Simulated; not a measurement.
```json
{"subject": "How Pd(111) screens a field", "lattice_ang": [[2.7506, 0.0, 0.0], [1.3753, 2.3821, 0.0], [0.0, 0.0, 35.9671]], "atoms": [["Pd", 0.3333, 0.3333, 0.2502], ["Pd", 0.6667, 0.6667, 0.3127], ["Pd", 0.0, 0.0, 0.3751], ["Pd", 0.3333, 0.3333, 0.4376], ["Pd", 0.6667, 0.6667, 0.5], ["Pd", 0.0, 0.0, 0.5624], ["Pd", 0.3333, 0.3333, 0.6249], ["Pd", 0.6667, 0.6667, 0.6873], ["Pd", 0.0, 0.0, 0.7498]], "method": "plane-wave DFT, PBE, built-in PAW (and 1 further level or step)", "program": "unnamed code", "settings_of_one_run": "cutoff 420 eV, 24×24×1 k-mesh, Fermi-Dirac occupations, smearing width 0.1 eV, metal Pd, face 111, 9 layers", "cost": "10 runs, 9.5 min in all on 4 threads of Arm Neoverse V2, shared host (the runs of this entry)", "notes": "The atoms are held at bulk positions with the tabulated experimental lattice constant.", "results": {"work_function": "5.22 eV", "image_plane_upper_face": "1.56 Å", "induced_electrons_on_the_upper_face_over_eps_0e": "-1.00", "equivalent_conductor_thickness_p_eps_0ae": "21.1 Å", "inner_field_over_outer_field": "8.5e-5"}}
```

[Logs are printed without paths, hosts, clocks, repeated set-up lines and the standing remarks that a program may print on its own settings, such as how far it seeks lower states.]

[Hosts, paths, dates, database ids (printed as entryN), source tags and the programs' standing remarks are cut or masked in the printed files.]

[Maps of the electrostatic potential energy from the program leave out the sawtooth potential of an applied field or a dipole correction, so their vacuum need not be flat; planar profiles and work functions include it.]
